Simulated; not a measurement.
# Quasiparticle gap of SrCl2 (fluorite (111) film, 1 layers), part 2 of 2

Aim: the quasiparticle gap of SrCl2 (fluorite (111) film, 1 layers), starting from LDA.

LDA, then G0W0 on it, plane waves, PAW. Known limits of the many-body steps: not at the basis limit; coarse mesh for a sheet; no spin-orbit coupling.

So far. Step 3 (The LDA band structure): The gap is indirect, with the least direct gap 0.23 eV higher. Step 4 (G0W0 on the 3×3×1 mesh): The gap on the mesh goes from 4.79 eV to 8.10 eV, a correction of +3.31 eV. Between the two edge states, bare exchange in place of the xc potential would open the gap by 8.02 eV, and correlation takes back 4.72 eV. The start differs from the 4.74 eV found before because this mesh misses an edge.

**4. G0W0 on the 3×3×1 mesh (continued)**

Level of this step: G0W0 on LDA, plane waves, PAW.

The parts of the quasiparticle energy at the two band edges (eV; QP = start + Σx + Σc − Vxc):

```
 run               edge  start      Σx     Σc     Vxc     Z     QP
G0W0        valence top  -7.22  -20.38   2.36  -16.17  0.80  -9.07
G0W0  conduction bottom  -2.43   -3.21  -2.35   -7.03  0.88  -0.97
```

The mesh misses an edge: the LDA gap is 4.79 eV on it and 4.74 eV over path and its own mesh together. Taking the shift of +3.31 eV as rigid gives 8.05 eV for the zone.

**5. What spin-orbit coupling does to the gap**

The many-body steps leave out spin-orbit coupling, so its effect is taken from a two-component run, with twice the bands.

This step: DFT, LDA with spin-orbit coupling, plane waves, PAW.

input.yaml

```yaml
crystal:
  lattice:
    - [4.9332718803, 0.0, 0.0]
    - [-2.4666359402, 4.2723387721, 0.0]
    - [0.0, 0.0, 27.1]
  atoms:
    - { symbol: Cl, position: [0.6666666667, 0.3333333333, 0.4641068307] }
    - { symbol: Sr, position: [0.0, 0.0, 0.5] }
    - { symbol: Cl, position: [0.3333333333, 0.6666666667, 0.5358931693] }
  periodic: [true, true, false]
kpoints:
  mp_grid: { grid: [6, 6, 1] }
  band_path:
    path: [[0.0, 0.0, 0.0], [0.5, 0.0, 0.0], [0.3333333333, 0.3333333333, 0.0]]
    npoints: 1
hamiltonian:
  xc: lda
scf:
  occupations: { method: fixed }
  n_extra_bands: 10
magnetization:
  noncollinear: true
  spin_orbit: true
output:
  eigenvalues: true
  forces: true
  stress: true
```

Launch:

```bash
> dft run input.yaml --threads 4 --pin off --max-ram 17510MiB --backend cpu --events-out ev --progress --plain --runs-dir out
```

Numbers of over 12 decimals in the logs are rounded to 6 here.

Log:

```text
[...]
non-collinear run that drives no moment, with spin-orbit: no starting moment large enough to seed its density (crystal.atoms[].spin), no starting occupations that ask for one, no magnetisation constraint and no magnetic field, so the semilocal B_xc is pinned to zero
Crystal: 3 atoms, lattice volume = 571.176 Å³
Basis set: ecut = 420 eV, 11149 PW (Γ)
Bands: 34, of which v1, the nominal top of the filled ones, is band 24 counted from 1 (23 counted from 0)
Symmetry: 12 space group operations + 12 with time reversal
[...]
k-points: 7 of 36
Projection manifold: j_resolved (fully-relativistic pseudo-atomic orbitals)
[...]
SCF iter   1: F=—  HF=-5540.425586 eV  |F-HF|=—  |Δ(HF+E_count)|=         —  Δρ=1.12e-2  dr2=1.94e0  dr2_m=0.00e0 (ungated)  ethr=3.10e-3  |M|=0.00e0 ∫|m|=0.00e0 μB  |m|>n=0.0e0 m-floor=0.0e0 τ_xc=0.0e0  β_m=0.30  ⟨swp⟩=13.4  Hψ=881  notcnv=0  defer=48
[...]
spin=Noncollinear: Resta preconditioning applied to the charge; magnetization (m_x, m_y, m_z) channels mix plain (no charge-response kernel on spin).
SCF iter   2: F=—  HF=-5539.871708 eV  |F-HF|=—  |Δ(HF+E_count)|=   5.54e-1  Δρ=5.03e-3  dr2=4.00e-1  dr2_m=0.00e0 (ungated)  ethr=3.10e-3  |M|=0.00e0 ∫|m|=0.00e0 μB  |m|>n=0.0e0 m-floor=0.0e0 τ_xc=0.0e0  β_m=0.41  ⟨swp⟩=4.7  Hψ=253  notcnv=0  defer=44
[...]
SCF iter   7: F=-5539.774299 eV  HF=-5539.774299 eV  |F-HF|=2.31e-9  |Δ(HF+E_count)|=   8.26e-7  Δρ=4.70e-6  dr2=5.73e-8  dr2_m=0.00e0 (ungated)  ethr=4.17e-10  |M|=0.00e0 ∫|m|=0.00e0 μB  |m|>n=0.0e0 m-floor=0.0e0 τ_xc=0.0e0  ⟨swp⟩=31.1  Hψ=1575  notcnv=0
SCF 1 converged in 7 iterations: F = -5539.774299 eV  dr2 = 5.73e-8
[...]
SCF converged after 7 iterations
Magnetization: |M| = 0.0000 μB,  M = (+0.0000, +0.0000, +0.0000) μB
Absolute magnetization: 0.0000 μB (∫|m|)
  site 0: m = (+0.0000, +0.0000, +0.0000) μB, |m| = 0.0000 μB  (R = 1.24 Å)
  site 1: m = (+0.0000, +0.0000, +0.0000) μB, |m| = 0.0000 μB  (R = 1.24 Å)
  site 2: m = (+0.0000, +0.0000, +0.0000) μB, |m| = 0.0000 μB  (R = 1.24 Å)
Free energy (F): -5539.774299 eV
[...]
Internal energy: -5539.774299 eV  (E = F + TS)
E sigma→0 (E₀):  -5539.774299 eV
Fermi energy:    -7.171076 eV
[...]
--- Forces (eV/Å), atoms counted from 1 ---
  atom   1  Cl    -0.00000000     0.00000000    -0.00026820
  atom   2  Sr    -0.00000000     0.00000000     0.00000000
  atom   3  Cl     0.00000000     0.00000000     0.00026820
  max |Σ_I F_I| component: 4.05e-18 eV/Å
--- 2D stress c σ (N/m, compression-positive) ---
       -2.747443       0.000000       0.000000
        0.000000      -2.747443       0.000000
        0.000000       0.000000       0.000000
  P = ½ c Tr σ = -2.7474 N/m
--- Band table (eV; the first three rows and the last of 7) ---
  k-point 0: bands = [... 20 lower, -7.4016, -7.4016, -7.3497, -7.3497, -2.4292, -2.4292, -0.9522 (-0.9522°), -0.9522 (-0.9522°), ... 6 higher]
  k-point 1: bands = [... 20 lower, -7.4260, -7.4260, -7.3481, -7.3481, -2.0739, -2.0739, -0.9273 (-0.9273°), -0.9273 (-0.9273°), ... 6 higher]
  k-point 2: bands = [... 20 lower, -7.4127, -7.4127, -7.2176, -7.2176, -1.4771, -1.4771, -1.0730 (-1.0729°), -1.0730 (-1.0729°), ... 6 higher]
  k-point 6: bands = [... 20 lower, -7.2955, -7.2955, -7.2612, -7.2612, -1.3142, -1.3142, -0.7196, -0.7196, ... 6 higher]
  ° read free of the cell's end (the report's vacuum.weakly_bound_levels)
```

The job ended after 16 s (4 threads of Arm Neoverse V1, shared host; peak memory 1.6 GiB; 59 s of CPU time).

This step gave:

| Property | Result |
| --- | --- |
| gap | 4.742 eV |
| valence top at | M |
| conduction bottom at | Γ |
| least direct gap | 4.920 eV |
| cell height | 27.1 Å |
| thickness between outer atoms | 1.945 Å |
| ionisation potential (top face) | 7.171 eV |
| electron affinity (top face) | 2.429 eV |

The gap is that of LDA.

With spin-orbit coupling the LDA gap goes from 4.744 eV to 4.742 eV, a change of −0.002 eV, read at the same corners and edge points and on the mesh. Added to the G0W0 gap, 8.051 eV (8.098 eV on the mesh, less 0.047 eV for edges off it), it gives 8.049 eV.

**6. Outcome**

```
LDA gap                              : 4.74 eV, indirect
G0W0 gap on the mesh                 : 8.10 eV, from k = (0.000, 0.333, 0.000) to k = Γ
G0W0 gap over the zone (rigid shift) : 8.05 eV
with the spin-orbit change           : 8.05 eV
GW settings                          : 3×3×1 mesh, 679 empty bands, screening to 65 eV
known limits                         : not at the basis limit; coarse mesh for a sheet
```

The correction moves the gap on the mesh from 4.79 eV to 8.10 eV (+3.31 eV): the valence edge shifts by −1.85 eV and the conduction edge by +1.46 eV on the run's own scale; in a sheet such absolute shifts are far from their band limit. Z is 0.80 and 0.88 at the edges, as usual for well-defined quasiparticles. The GW step took 1.9 min, about 30 times the 3.8 s of the LDA step. The run is at finite bands, cutoff and mesh; with a second rung (292 bands and 36 eV gave 7.96 eV, 691 bands and 65 eV 8.10 eV), a line in one over the bands estimates the limit at 8.20 eV on this mesh. In a film the band edges may be surface states, so its gap need not approach the bulk's. At these cutoffs the gaps of films stand short of the band limit, often by tenths of an eV, while the trend with thickness is less touched. The mesh in the plane is coarse for a sheet; gap and any exciton binding can still move on denser ones.

[Paths, hosts, dates, memory and timing lines, banners, echoed tables and standing remarks are left out of the program output.]

[Logs are printed without paths, hosts, clocks, repeated set-up lines and the standing remarks that a program may print on its own settings, such as how far it seeks lower states.]

[Runs of the session that timed out or met a known fault of the program may be left out.]

[Cells called generated may have been cut or substituted from an entry of the Crystallography Open Database or the Materials Project.]

[Hosts, paths, dates, database ids (printed as entryN), source tags and the programs' standing remarks are cut or masked in the printed files.]
